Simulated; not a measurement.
# GaN/AlN: band offsets and transmission through a thin layer, part 3 of 4

Is the second crystal in GaN/AlN a barrier for electrons, for holes, or both? The lead is GaN wurtzite(0001) and the layer set into it AlN wurtzite(0001), on a common net of side 3.22 Å (+0.0 % and +2.9 % against typed lattice constants near PBE's). Layer spacings come from each crystal relaxed along the normal on that net, and the joins take the mean spacing. The first steps treat the bulk crystals alone.

PBE DFT, plane waves, PAW files (the session's first sound run).

So far. Step 5 (The bulk crystal and its band edges, strain 0.0288 …): The searched edges give 3.47 eV, as on the mesh.

## (7) T(E) of the stack, 24 atoms

Level of this step: PBE DFT, plane waves, PAW files; ballistic transmission by layer matching, the first crystal as both leads.

System of this step: GaN (16) / AlN (8). The cell holds 24 atoms: 12 N, 8 Ga and 4 Al. Cell: a = 3.220 Å, b = 3.220 Å, c = 30.830 Å, α = 90.0°, β = 90.0°, γ = 120.0°. Regions: 0: GaN, 16 atoms (8 N and 8 Ga); 1: AlN, 8 atoms (4 N and 4 Al). The structure's axis is c.

A thicker layer on the same net, with the same lead.

input.yaml

```yaml
crystal:
  lattice:
    - [3.22, 0.0, 0.0]
    - [-1.61, 2.7886018002, 0.0]
    - [0.0, 0.0, 30.829551347]
  atoms:
    - { symbol: "N", position: [0.3333333333, 0.6666666667, 0.0] }
    - { symbol: Ga, position: [0.6666666667, 0.3333333333, 0.0209250375] }
    - { symbol: "N", position: [0.6666666667, 0.3333333333, 0.085005877] }
    - { symbol: Ga, position: [0.3333333333, 0.6666666667, 0.1059309145] }
    - { symbol: "N", position: [0.3333333333, 0.6666666667, 0.170011754] }
    - { symbol: Ga, position: [0.6666666667, 0.3333333333, 0.1909367915] }
    - { symbol: "N", position: [0.6666666667, 0.3333333333, 0.255017631] }
    - { symbol: Ga, position: [0.3333333333, 0.6666666667, 0.2759426685] }
    - { symbol: "N", position: [0.3333333333, 0.6666666667, 0.340023508] }
    - { symbol: Ga, position: [0.6666666667, 0.3333333333, 0.3609485455] }
    - { symbol: "N", position: [0.6666666667, 0.3333333333, 0.4250293849] }
    - { symbol: Ga, position: [0.3333333333, 0.6666666667, 0.4459544225] }
    - { symbol: "N", position: [0.3333333333, 0.6666666667, 0.5100352619] }
    - { symbol: Ga, position: [0.6666666667, 0.3333333333, 0.5309602995] }
    - { symbol: "N", position: [0.6666666667, 0.3333333333, 0.5950411389] }
    - { symbol: Ga, position: [0.3333333333, 0.6666666667, 0.6159661764] }
    - { symbol: "N", position: [0.3333333333, 0.6666666667, 0.6791596815] }
    - { symbol: Al, position: [0.6666666667, 0.3333333333, 0.6968417568] }
    - { symbol: "N", position: [0.6666666667, 0.3333333333, 0.7591479276] }
    - { symbol: Al, position: [0.3333333333, 0.6666666667, 0.7768300029] }
    - { symbol: "N", position: [0.3333333333, 0.6666666667, 0.8391361736] }
    - { symbol: Al, position: [0.6666666667, 0.3333333333, 0.8568182489] }
    - { symbol: "N", position: [0.6666666667, 0.3333333333, 0.9191244196] }
    - { symbol: Al, position: [0.3333333333, 0.6666666667, 0.9368064949] }
kpoints:
  mp_grid: { grid: [12, 12, 1] }
scf:
  occupations: { method: fixed }
  max_iter: 120
hamiltonian:
  xc: pbe
output:
  eigenvalues: true
  dos: { projected: true, e_range: [-5, 7], de: 0.05 }
  transmission:
    leads: [[6, 10]]
    kpoints: [[0.0, 0.0]]
    e_range: [-1.5, 3.7]
    de: 0.07
  write_potential: true
  write_density: true
  volumetric_format: npy
  elf: true
checkpoint:
  write: b8.run
  compress: false
  write_wavefunctions: false
```

Command:

```console
$ dft run input.yaml --threads 4 --pin off --max-ram 8192MiB --backend cpu --events-out ev --progress --plain --runs-dir out
```

Numbers of over 12 decimals in the logs are rounded to 6 here.

The log of the run:

```text
[...]
Crystal: 24 atoms, lattice volume = 276.828 Å³
Basis set: ecut = 420 eV, 5515 PW (Γ)
Bands: 112, of which v1, the nominal top of the filled ones, is band 88 counted from 1 (87 counted from 0)
Symmetry: 6 space group operations
[...]
k-points: 19 of 144 (time reversal used)
[...]
SCF iter   1: F=—  HF=-37040.115032 eV  |F-HF|=—  |Δ(HF+E_count)|=         —  Δρ=1.24e-3  dr2=4.66e-2  ethr=1.77e-3  ⟨swp⟩=4.9  Hψ=6776  notcnv=0  defer=407
[...]
SCF iter   8: F=-37040.107642 eV  HF=-37040.107642 eV  |F-HF|=4.34e-9  |Δ(HF+E_count)|=   5.60e-8  Δρ=3.00e-6  dr2=2.90e-8  ethr=5.68e-11  ⟨swp⟩=13.4  Hψ=9895  notcnv=0
SCF 1 converged in 8 iterations: F = -37040.107642 eV  dr2 = 2.90e-8
[...]
transmission: 7 of 41 steps passed
transmission: 11 of 41 steps passed
[...]
transmission: 41 of 41 steps passed
SCF converged after 8 iterations
Free energy (F): -37040.107642 eV
[...]
Internal energy: -37040.107642 eV  (E = F + TS)
E sigma→0 (E₀):  -37040.107642 eV
Fermi energy:    9.022666 eV
[...]
--- Band table (eV; the first three rows and the last of 19) ---
  k-point 0: bands = [... 84 lower, 8.7082, 8.7082, 9.0227, 9.0227, 10.3934, 11.1544, 11.5850, 12.1961, ... 20 higher]
  k-point 1: bands = [... 84 lower, 8.6245, 8.6496, 8.6839, 8.9511, 10.8800, 11.5365, 11.9628, 12.5509, ... 20 higher]
  k-point 2: bands = [... 84 lower, 8.2333, 8.4033, 8.5440, 8.7537, 11.6964, 12.2323, 12.6493, 13.1034, ... 20 higher]
  k-point 18: bands = [... 84 lower, 6.9867, 7.0136, 7.5636, 7.5693, 13.2917, 13.8576, 14.1441, 14.4953, ... 20 higher]
--- Transmission ---
  basis      : 85 plane waves across, 41 finite elements along
  points     : 1, as listed
[...]
channels       : 0.000000e0 a spin
[...]
slowest decay  : 0.1217 /Å at (0.0000, 0.0000)
  junction   : crystal 0 to crystal 0, 11.79 to 37.38 Å
    transmission   : 0.000000e0 a spin
[...]
```

Run time: 21 s. Hardware: 4 threads of Arm Neoverse V2, shared host; peak memory 1.1 GiB.

The run converged, but its result is set aside: the leads' potential steps by 373 meV from one period to the next, far too much for a lead.

## (8) Aligning the bands

This step: Band offsets by the line-up of averaged potentials, PBE DFT, plane waves, PAW files.

The middles of both crystals in the thickest stack are taken as bulk-like. The averaged potential there ties each bulk run's band edges to one scale.

align.yaml

```yaml
offset:
  left: { bulk: { run: GaN.run }, window: [5.669, 12.648], period: 5.2414 }
  right: { bulk: { run: AlN.run }, window: [22.185, 27.117], period: 4.932 }
  interface: { run: b8.run, axis: 3 }
```

Command:

```console
$ dft align-bands align.yaml -- --threads 4 --pin off
```

The log of the run:

```text
valence offset -0.659 eV, conduction offset +1.102 eV (right less left)
  left: levels by pbe on the potential of pbe; from 5.67 to 12.65 Å its average varies by 0.4924 eV and climbs by -0.4924; the bulk's density to 0.00 %
  right: levels by pbe on the potential of pbe; from 22.18 to 27.12 Å its average varies by 0.7371 eV and climbs by +0.7371; the bulk's density to 0.00 %
  line-up -0.1574 eV
  of the cell's run: the potential's macroscopic average varies by 0.4924 eV from 5.669 to 12.648 Å, more than 0.03 eV: the crystal is too thin there to have an interior, or the window reaches out of it, or the period is not the layers'; the potential's macroscopic average varies by 0.7371 eV from 22.185 to 27.117 Å, more than 0.03 eV: the crystal is too thin there to have an interior, or the window reaches out of it, or the period is not the layers'
```

Run time: 0.08 s. Hardware: 4 threads.

Numbers from this step:

| Quantity | Value |
| --- | --- |
| valence-band offset | -0.6589 eV |
| conduction-band offset | 1.102 eV |
| line-up of the mean potentials | -0.1574 eV |
| climb of the potential across the left window | -0.4924 eV |
| climb of the potential across the right window | 0.7371 eV |

The valence offset is -0.66 eV. The program warns that the averaged potential varies by up to 0.74 eV inside a window, over its limit of 0.03 eV, so these middles are not quite bulk-like. The climbs have opposite signs, a built-in field, so the offset depends on where the windows lie. By hand: the valence edge lies +4.116 eV from the mean potential in the first crystal and +3.615 eV in the second, and the means differ by -0.157 eV across the join, so the offset is (+3.615) − (+4.116) + (-0.157) = -0.659 eV.

## (9) The alignment as a diagram

This step: Band alignment, PBE DFT, plane waves, PAW files.

No new run: the edges on one scale.

Band alignment, in eV, zero at the valence edge of the left side:

```
           conduction bottom  valence top
GaN (PBE)               1.71         0.00
AlN (PBE)               2.81        -0.66
```

## (10) Relaxation

This step: PBE DFT, plane waves, PAW files.

The stack is relaxed at a fixed cell, since the spacings at the joins were only estimated. The total length stays as laid. The atoms in the middle of the lead are held.

Edit input.yaml of step 7 so:

```diff
@@ -38,16 +38,7 @@
 output:
-  eigenvalues: true
-  dos: { projected: true, e_range: [-5, 7], de: 0.05 }
-  transmission:
-    leads: [[6, 10]]
-    kpoints: [[0.0, 0.0]]
-    e_range: [-1.5, 3.7]
-    de: 0.07
-  write_potential: true
-  write_density: true
-  volumetric_format: npy
-  elf: true
-checkpoint:
-  write: b8.run
-  compress: false
-  write_wavefunctions: false
+  eigenvalues: false
+  forces: true
+relax:
+  f_tol: 0.03
+  max_steps: 40
+  constraints: [{ sites: [4, 5, 6, 7, 8, 9, 10, 11] }]
```

Command:

```console
$ dft run input.yaml --threads 4 --pin off --max-ram 8192MiB --backend cpu --events-out ev --progress --plain --runs-dir out
```

The log of the run:

```text
settings of this run that can trade accuracy for cost: output.eigenvalues: false. Do not mix this run's numbers with those of runs without the same settings; the input reference describes each key
[...]
Crystal: 24 atoms, lattice volume = 276.828 Å³
Basis set: ecut = 420 eV, 5515 PW (Γ), exchange–correlation on 48×48×432 points (8 copies of the dense FFT grid, shifted against one another)
Bands: 112, of which v1, the nominal top of the filled ones, is band 88 counted from 1 (87 counted from 0)
Symmetry: 6 space group operations
[...]
k-points: 19 of 144 (time reversal used)
[...]
SCF iter   1: F=—  HF=-37040.114686 eV  |F-HF|=—  |Δ(HF+E_count)|=         —  Δρ=1.24e-3  dr2=4.67e-2  ethr=1.77e-3  ⟨swp⟩=5.0  Hψ=6872  notcnv=0  defer=402
[...]
SCF iter   6: F=-37040.107726 eV  HF=-37040.107726 eV  |F-HF|=5.39e-7  |Δ(HF+E_count)|=   2.23e-6  Δρ=2.49e-5  dr2=1.16e-6  ethr=4.49e-9  ⟨swp⟩=2.1  Hψ=6636  notcnv=0
SCF 1 converged in 6 iterations: F = -37040.107726 eV  dr2 = 1.16e-6
[...]
relax step   1: F+E_penalty+E_count = -37040.10772606 eV  Δ(F+E_penalty+E_count) = +0.000e0 eV  max|allowed force component| = 7.192e-1 eV/Å  Δτ_max = 0.0000 Å  (6 SCF iters, dr2 threshold 2.25e-5 eV, accepted)
[...]
SCF iter   5: F=-37040.136935 eV  HF=-37040.136942 eV  |F-HF|=7.04e-6  |Δ(HF+E_count)|=   2.57e-6  Δρ=4.72e-5  dr2=4.75e-6  ethr=1.84e-8  ⟨swp⟩=4.0  Hψ=7040  notcnv=0
SCF 2 converged in 5 iterations: F = -37040.136935 eV  dr2 = 4.75e-6
relax step   2: F+E_penalty+E_count = -37040.13693508 eV  Δ(F+E_penalty+E_count) = -2.921e-2 eV  max|allowed force component| = 3.307e-1 eV/Å  Δτ_max = 0.0371 Å  (5 SCF iters, dr2 threshold 3.23e-5 eV, accepted)
SCF iter   1: F=—  HF=-37040.145882 eV  |F-HF|=—  |Δ(HF+E_count)|=         —  Δρ=1.48e-3  dr2=7.68e-3  ethr=3.86e-5  ⟨swp⟩=3.5  Hψ=4336  notcnv=0  defer=380
[...]
SCF iter   5: F=-37040.144428 eV  HF=-37040.144431 eV  |F-HF|=2.81e-6  |Δ(HF+E_count)|=   9.37e-7  Δρ=3.43e-5  dr2=3.00e-6  ethr=3.88e-9  ⟨swp⟩=4.1  Hψ=7060  notcnv=0
SCF 3 converged in 5 iterations: F = -37040.144428 eV  dr2 = 3.00e-6
relax step   3: F+E_penalty+E_count = -37040.14442786 eV  Δ(F+E_penalty+E_count) = -7.493e-3 eV  max|allowed force component| = 3.448e-2 eV/Å  Δτ_max = 0.0234 Å  (5 SCF iters, dr2 threshold 6.84e-6 eV, accepted)
SCF iter   1: F=—  HF=-37040.144462 eV  |F-HF|=—  |Δ(HF+E_count)|=         —  Δρ=1.36e-4  dr2=2.44e-5  ethr=1.03e-7  ⟨swp⟩=2.4  Hψ=4175  notcnv=0  defer=380
[...]
SCF iter   5: F=-37040.144496 eV  HF=-37040.144496 eV  |F-HF|=2.84e-8  |Δ(HF+E_count)|=   2.08e-8  Δρ=3.11e-6  dr2=3.17e-8  ethr=5.68e-11  ⟨swp⟩=4.0  Hψ=7031  notcnv=0
SCF 4 converged in 5 iterations: F = -37040.144496 eV  dr2 = 3.17e-8
relax step   4: F+E_penalty+E_count = -37040.14449644 eV  Δ(F+E_penalty+E_count) = -6.858e-5 eV  max|allowed force component| = 1.031e-2 eV/Å  Δτ_max = 0.0015 Å  (5 SCF iters, accepted)
SCF converged after 5 iterations
Free energy (F): -37040.144496 eV
[...]
Internal energy: -37040.144496 eV  (E = F + TS)
E sigma→0 (E₀):  -37040.144496 eV
Fermi energy:    8.738026 eV
[...]
--- Forces (eV/Å), atoms counted from 1 ---
  atom   1  N      0.00000000    -0.00000000    -0.00332742
  atom   2  Ga     0.00000000     0.00000000     0.00849056
  atom   3  N      0.00000000     0.00000000    -0.01030966
  atom   4  Ga     0.00000000    -0.00000000     0.00791051
  atom   5  N      0.00000000    -0.00000000     0.12505450
  atom   6  Ga     0.00000000     0.00000000    -0.13309593
  atom   7  N      0.00000000     0.00000000     0.13578077
  atom   8  Ga     0.00000000    -0.00000000    -0.13600052
  atom   9  N      0.00000000    -0.00000000     0.13608899
  atom  10  Ga     0.00000000     0.00000000    -0.13693760
  atom  11  N      0.00000000     0.00000000     0.13429352
  atom  12  Ga     0.00000000    -0.00000000    -0.12512323
  atom  13  N      0.00000000    -0.00000000    -0.00746195
  atom  14  Ga    -0.00000000     0.00000000     0.00720007
  atom  15  N      0.00000000     0.00000000    -0.00675934
  atom  16  Ga     0.00000000    -0.00000000     0.00559377
  atom  17  N      0.00000000    -0.00000000    -0.00374071
  atom  18  Al     0.00000000     0.00000000     0.00247868
  atom  19  N     -0.00000000     0.00000000    -0.00161421
  atom  20  Al    -0.00000000    -0.00000000     0.00147175
  atom  21  N      0.00000000     0.00000000    -0.00227005
  atom  22  Al     0.00000000     0.00000000     0.00180028
  atom  23  N      0.00000000     0.00000000    -0.00190083
  atom  24  Al     0.00000000    -0.00000000     0.00232479
  max |Σ_I F_I| component: 5.33e-5 eV/Å
--- Relaxed structure (4 steps of the walk, 4 accepted, 0 SCFs on fresh bases) ---
  F+E_penalty+E_count = -37040.14449644 eV   max|allowed force component| = 1.031e-2 eV/Å
  atoms:
    - { symbol: N, position: [0.333333, 0.666667, 0.000280106] }
    - { symbol: Ga, position: [0.666667, 0.333333, 0.021200] }
    - { symbol: N, position: [0.666667, 0.333333, 0.085343] }
    - { symbol: Ga, position: [0.333333, 0.666667, 0.105890] }
    - { symbol: N, position: [0.333333, 0.666667, 0.170011754] }
    - { symbol: Ga, position: [0.666667, 0.333333, 0.1909367915] }
    - { symbol: N, position: [0.666667, 0.333333, 0.255017631] }
    - { symbol: Ga, position: [0.333333, 0.666667, 0.2759426685] }
    - { symbol: N, position: [0.333333, 0.666667, 0.340023508] }
    - { symbol: Ga, position: [0.666667, 0.333333, 0.3609485455] }
    - { symbol: N, position: [0.666667, 0.333333, 0.4250293849] }
    - { symbol: Ga, position: [0.333333, 0.666667, 0.445954] }
    - { symbol: N, position: [0.333333, 0.666667, 0.510111] }
    - { symbol: Ga, position: [0.666667, 0.333333, 0.530659] }
    - { symbol: N, position: [0.666667, 0.333333, 0.594831] }
    - { symbol: Ga, position: [0.333333, 0.666667, 0.615493] }
    - { symbol: N, position: [0.333333, 0.666667, 0.679804] }
    - { symbol: Al, position: [0.666667, 0.333333, 0.697946] }
    - { symbol: N, position: [0.666667, 0.333333, 0.759706] }
    - { symbol: Al, position: [0.333333, 0.666667, 0.778173] }
    - { symbol: N, position: [0.333333, 0.666667, 0.839882] }
    - { symbol: Al, position: [0.666667, 0.333333, 0.858341] }
    - { symbol: N, position: [0.666667, 0.333333, 0.920051] }
    - { symbol: Al, position: [0.333333, 0.666667, 0.938461] }
[...]
```

Run time: 38 s. Hardware: 4 threads; peak memory 1.1 GiB.

The steps of the relaxation:

```
step  energy less that of the first step (eV)  largest force component (eV/Å)
   1                                   0.0000                          0.7192
   2                                  -0.0292                          0.3307
   3                                  -0.0367                          0.0345
   4                                  -0.0368                          0.0103
```

Forces are held to the 6 operations that the run works with; a distortion that breaks them can't arise in this run.

The atoms that moved most (Å):

```
atom     dx     dy     dz  length
Al24  0.000  0.000  0.051   0.051
Al22  0.000  0.000  0.047   0.047
Al20  0.000  0.000  0.041   0.041
Al18  0.000  0.000  0.034   0.034
 N23  0.000  0.000  0.029   0.029
 N21  0.000  0.000  0.023   0.023
 N17  0.000  0.000  0.020   0.020
 N19  0.000  0.000  0.017   0.017
```

Final coordinates:

```xyz
24
Lattice="3.2200 0.0000 0.0000 -1.6100 2.7886 0.0000 0.0000 0.0000 30.8296" Properties=species:S:1:pos:R:3 pbc="T T T"
N     0.0000    1.8591    0.0086
Ga    1.6100    0.9295    0.6536
N     1.6100    0.9295    2.6311
Ga    0.0000    1.8591    3.2645
N     0.0000    1.8591    5.2414
Ga    1.6100    0.9295    5.8865
N     1.6100    0.9295    7.8621
Ga    0.0000    1.8591    8.5072
N     0.0000    1.8591   10.4828
Ga    1.6100    0.9295   11.1279
N     1.6100    0.9295   13.1035
Ga    0.0000    1.8591   13.7486
N     0.0000    1.8591   15.7265
Ga    1.6100    0.9295   16.3600
N     1.6100    0.9295   18.3384
Ga    0.0000    1.8591   18.9754
N     0.0000    1.8591   20.9580
Al    1.6100    0.9295   21.5173
N     1.6100    0.9295   23.4214
Al    0.0000    1.8591   23.9907
N     0.0000    1.8591   25.8932
Al    1.6100    0.9295   26.4623
N     1.6100    0.9295   28.3648
Al    0.0000    1.8591   28.9323
```

This step gave:

* free energy: -37040.1445 eV
* Fermi energy: 8.738 eV

The largest force component on a free atom ends at 0.010 eV/Å.

(Continued in part 4 of 4.)

[Logs are printed without paths, hosts, clocks, repeated set-up lines and the standing remarks that a program may print on its own settings, such as how far it seeks lower states.]

[Hosts, paths, dates, database ids (printed as entryN), source tags and the programs' standing remarks are cut or masked in the printed files.]
